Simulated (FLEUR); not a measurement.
# 1 ML Fe on Cu(001), 3 substrate layers: anisotropy by force theorems, part 2 of 2

Aim: the anisotropy of 1 ML Fe on Cu(001), 3 substrate layers from single passes in the potential of one collinear state.

FLEUR MaX-R8.1; PBE; all-electron FLAPW film, Dirac cores, scalar-relativistic bands.

So far. Step 2 (Self-consistent state): After 48 cycles the largest moment stands at 2.79 μB.

**5. Spin–orbit coupling, moments along z**

Level of this step: PBE; all-electron FLAPW film, Dirac cores, scalar-relativistic bands with spin-orbit coupling (FLEUR).

Spin–orbit coupling ties the spins to the lattice and lets orbital moments form.

A new self-consistent run of the start ferro +, with the moments along z. The k list default-1 (kpts.xml, not shown) is a Γ-centred 25×25×1 mesh.

The input, inp.xml:

```
<?xml version="1.0" encoding="UTF-8" standalone="no"?>
<fleurInput fleurInputVersion="0.39">
   <comment>
      FeCu3
   </comment>
   <calculationSetup>
      <cutoffs Kmax="3.63" Gmax="10.9" GmaxXC="10.9" numbands="129"/>
      <scfLoop itmax="150" minDistance="0.00002" maxIterBroyd="15" imix="Anderson" alpha="0.03" precondParam="0.0" spinf="2.0" sdNocoIR="T"/>
      <coreElectrons ctail="T" frcor="F" kcrel="0" coretail_lmax="0"/>
      <xcFunctional name="pbe" relativisticCorrections="F"/>
      <magnetism jspins="2"/>
      <soc l_soc="T" theta="0.0" phi="0.0" spav="F"/>
      <expertModes spex="0" secvar="F"/>
      <geometryOptimization l_f="F" forcealpha="1.0" forcemix="BFGS" epsdisp="0.00001" epsforce="0.00001"/>
      <ldaU l_linMix="F" mixParam="0.05" spinf="1.0"/>
   </calculationSetup>
   <cell>
      <bzIntegration valenceElectrons="49.0" mode="hist" fermiSmearingEnergy="0.00183747">
         <kPointListSelection listName="default-1"/>
         <xi:include xmlns:xi="http://www.w3.org/2001/XInclude" href="kpts.xml"> </xi:include>
      </bzIntegration>
      <xi:include xmlns:xi="http://www.w3.org/2001/XInclude" href="sym.xml"> </xi:include>
      <filmLattice scale="1.0" dVac="15.46" dTilda="17.96">
         <bravaisMatrixFilm>
            <row-1>    4.8305179197025199     0.0000000000000000</row-1>
            <row-2>    0.0000000000000000     4.8305179197025199</row-2>
         </bravaisMatrixFilm>
         <vacuumEnergyParameters vacuum="1" spinUp="-.25" spinDown="-.25"/>
         <vacuumEnergyParameters vacuum="2" spinUp="-.25" spinDown="-.25"/>
      </filmLattice>
   </cell>
   <atomSpecies>
      <species name="Copper (Cu)" element="Cu" atomicNumber="29">
         <mtSphere radius="2.26" gridPoints="747" logIncrement="0.016"/>
         <atomicCutoffs lmax="8" lnonsphr="6"/>
         <electronConfig flipSpins="F">
            <coreConfig>(1s1/2) (2s1/2) (2p1/2) (2p3/2) (3s1/2) (3p1/2) (3p3/2)</coreConfig>
            <valenceConfig>(4s1/2) (3d3/2) (3d5/2)</valenceConfig>
            <stateOccupation state="(4s1/2)" spinUp="0.500000" spinDown="0.500000"/>
         </electronConfig>
         <energyParameters s="4" p="4" d="3" f="4"/>
      </species>
      <species name="Iron (Fe) 2.801" element="Fe" atomicNumber="26">
         <mtSphere radius="2.26" gridPoints="747" logIncrement="0.016"/>
         <atomicCutoffs lmax="8" lnonsphr="6"/>
         <electronConfig flipSpins="F">
            <coreConfig>(1s1/2) (2s1/2) (2p1/2) (2p3/2)</coreConfig>
            <valenceConfig>(3s1/2) (3p1/2) (3p3/2) (4s1/2) (3d3/2) (3d5/2)</valenceConfig>
            <stateOccupation state="(3d3/2)" spinUp="1.4005" spinDown="0.9995"/>
            <stateOccupation state="(3d5/2)" spinUp="3.0" spinDown="0.6"/>
         </electronConfig>
         <energyParameters s="4" p="4" d="3" f="4"/>
         <lo type="SCLO" l="0" n="3" eDeriv="0"/>
         <lo type="SCLO" l="1" n="3" eDeriv="0"/>
      </species>
   </atomSpecies>
   <atomGroups>
      <atomGroup species="Copper (Cu)">
         <filmPos label="                   1">.0000000000 .0000000000 -5.0722229335</filmPos>
         <force calculate="T" relaxXYZ="TTT"/>
      </atomGroup>
      <atomGroup species="Copper (Cu)">
         <filmPos label="                   2">1.000/2.000 1.000/2.000 -1.6565438038</filmPos>
         <force calculate="T" relaxXYZ="TTT"/>
      </atomGroup>
      <atomGroup species="Copper (Cu)">
         <filmPos label="                   3">.0000000000 .0000000000 1.7591353258</filmPos>
         <force calculate="T" relaxXYZ="TTT"/>
      </atomGroup>
      <atomGroup species="Iron (Fe) 2.801">
         <filmPos label="                   4">1.000/2.000 1.000/2.000 5.0722229335</filmPos>
         <force calculate="T" relaxXYZ="TTT"/>
      </atomGroup>
   </atomGroups>
   <output dos="F" band="F" slice="F">
      <bandDOS minEnergy="-.5*Htr" maxEnergy="0.5*Htr" sigma="0.015" storeEVData="T"/>
      <plotting iplot="0" polar="F">
         <plot TwoD="T" vec1="  1.0  0.0  0.0" vec2="  0.0  1.0  0.0" vec3="  0.0  0.0  1.0" zero="  0.0  0.0 -0.5" file="plot"/>
      </plotting>
      <moessbauerParams electricFieldGradient="F" isomerShift="F" coreHyperfine="F" valenceHyperfine="F"/>
   </output>
</fleurInput>
```

The input, crystal.txt:

```
FeCu3
&input film=T cartesian=F /
2.55620000000  0.00000000000  0.00000000000
0.00000000000  2.55620000000  0.00000000000
0.00000000000  0.00000000000  1.00000000000
1.8897261246
1.0 1.0 1.0

4
29 0.00000000000  0.00000000000  -5.07222293347
29 0.50000000000  0.50000000000  -1.65654380385
29 0.00000000000  0.00000000000  1.75913532577
26 0.50000000000  0.50000000000  5.07222293347 : 2.801

&soc 0.0000000 0.0000000 /
&kpt div1=25 div2=25 div3=1 gamma=T /
```

On the command line:

```sh
OMP_NUM_THREADS=1 inpgen -f crystal.txt > inpgen.log  # inp.xml is then edited as shown
OMP_NUM_THREADS=1 mpirun -n 8 fleur_MPI > fleur.log
```

Log:

```text
[banner, memory and clock lines left out]
Welcome to FLEUR        (www.flapw.de)
      MaX-Release 8.1          (www.max-centre.eu)

 ========== k-point set info ==========
 Selected k-point list: default-1
 k-point list type: mesh
 0 x 0 x 0
 Number of k points: 160

 [... set-up left out ...]
 Iteration:     1   Distance:     110.81134304 me/bohr^3
 Iteration:     2   Distance:      87.83021904 me/bohr^3
 Iteration:     3   Distance:      47.88032200 me/bohr^3
 Iteration:     4   Distance:      26.73853259 me/bohr^3
 Iteration:     5   Distance:      17.15221863 me/bohr^3
 Iteration:     6   Distance:       9.69946485 me/bohr^3
 Iteration:     7   Distance:       9.61648572 me/bohr^3
 Iteration:     8   Distance:       7.10469521 me/bohr^3
 Iteration:     9   Distance:       5.25891802 me/bohr^3
 Iteration:    10   Distance:       2.41542414 me/bohr^3
[... 23 iterations left out ...]
 Iteration:    34   Distance:       0.00217435 me/bohr^3
 Iteration:    35   Distance:       0.00177574 me/bohr^3
 Iteration:    36   Distance:       0.00146813 me/bohr^3
 Iteration:    37   Distance:       0.00054719 me/bohr^3
 Iteration:    38   Distance:       0.00039995 me/bohr^3
 Iteration:    39   Distance:       0.00014168 me/bohr^3
 Iteration:    40   Distance:       0.00011028 me/bohr^3
 Iteration:    41   Distance:       0.00008997 me/bohr^3
 Iteration:    42   Distance:       0.00002507 me/bohr^3
 Iteration:    43   Distance:       0.00000736 me/bohr^3

 ********************************************************************
 Run finished successfully
 Stop message:
   all done
 ********************************************************************

--- out.xml (last complete iteration) ---
<iteration numberForCurrentRun="   43" overallNumber="   43">
         [... left out ...]
         <bandgap value="0.0000000000" units="eV"/>
         <sumValenceSingleParticleEnergies value="-30.3619567663" units="Htr"/>
         <FermiEnergy value="-0.1653999616" units="Htr"/>
         [... left out ...]
         <magneticMomentsInMTSpheres units="muBohr">
            <globalMagMoment atomType="1" vec="0.00000   0.00000  -0.00508"/>
            <globalMagMoment atomType="2" vec="0.00000   0.00000  -0.01807"/>
            <globalMagMoment atomType="3" vec="0.00000   0.00000   0.04097"/>
            <globalMagMoment atomType="4" vec="0.00000   0.00000   2.80794"/>
         </magneticMomentsInMTSpheres>
         <orbitalMomentsInMTSpheres units="muBohr">
            <globalMagMoment atomType="1" vec="0.00000   0.00000   0.00022"/>
            <globalMagMoment atomType="2" vec="0.00000   0.00000  -0.00064"/>
            <globalMagMoment atomType="3" vec="0.00000   0.00000   0.00499"/>
            <globalMagMoment atomType="4" vec="0.00000   0.00000   0.06751"/>
         </orbitalMomentsInMTSpheres>
         [... left out ...]
         <totalEnergy value="    -6237.8430184897" units="Htr">
            <sumOfEigenvalues value="    -3627.6481947418">
               <coreElectrons value="-3597.2862379755"/>
               <valenceElectrons value="-30.3619567663"/>
            </sumOfEigenvalues>
         [... left out ...]
            <freeEnergy value="-6237.8437554143"/>
            <extrapolationTo0K value="-6237.8433869520"/>
         </totalEnergy>
         <densityConvergence units="me/bohr^3">
            <chargeDensity spin="1" distance="0.0000042643"/>
            <chargeDensity spin="2" distance="0.0000043908"/>
            <overallChargeDensity distance="0.0000045527"/>
            <spinDensity distance="0.0000073620"/>
         </densityConvergence>
      </iteration>
```

The job ended after 8.1 min (8 MPI ranks of Arm Neoverse V1, shared host; peak memory 1.1 GiB; 64 min of CPU time).

Spin moment in the muffin-tin sphere by atom:

```tsv
atom	spin moment in the muffin-tin sphere (μB)
Cu1	-0.01
Cu2	-0.02
Cu3	0.04
Fe4	2.81
```

This step gave:

| Quantity | Value |
| --- | --- |
| free energy | -169740.3758 eV |
| program's band gap on this mesh (in a metal only a level spacing) | 0 eV |
| magnetization | 2.797 μB |
| final state | ferromagnetic |
| orbital moment along the spin | 0.06751 μB |

Orbital moment in the sphere, along the spin axis by atom:

```tsv
atom	orbital moment in the sphere, along the spin axis (μB)
Cu1	0.0002
Cu2	-0.0006
Cu3	0.0050
Fe4	0.0675
```

**6. Results**

- reference state: ferromagnetic
- largest sphere moment: 2.79 μB
- easy direction of those tried: z
- energy along x less z, force theorem: 0.302 meV a primitive cell
- orbital moment on the atom of largest spin, along its spin (spin–orbit run): 0.0675 μB

What this shows: By the force theorem the moments prefer z; shape anisotropy is not in it, and in a film it favours the plane. The difference for the second direction goes from 0.41 meV (mesh 16×16×1, 113 states, 5.3 min of CPU time) to 0.30 meV (mesh 25×25×1, 113 states, 13 min), so it is not converged. The orbital moment is parallel to the spin. The state was typed, and no other order was converged beside it, so it need not be the ground state. A substrate of 3 unrelaxed layers is a model; thickness and relaxation can move these numbers.

[Logs and program files are shortened in this print: banners, set-up blocks, solver, clock and traceback lines can be left out without a mark of their own.]

[Logs are printed without paths, hosts, clocks, repeated set-up lines and the standing remarks that a program may print on its own settings, such as how far it seeks lower states.]

[Hosts, paths, dates, database ids (printed as entryN), source tags and the programs' standing remarks are cut or masked in the printed files.]

[Where a cell is said to come from a database of computed structures, the database is the Materials Project.]
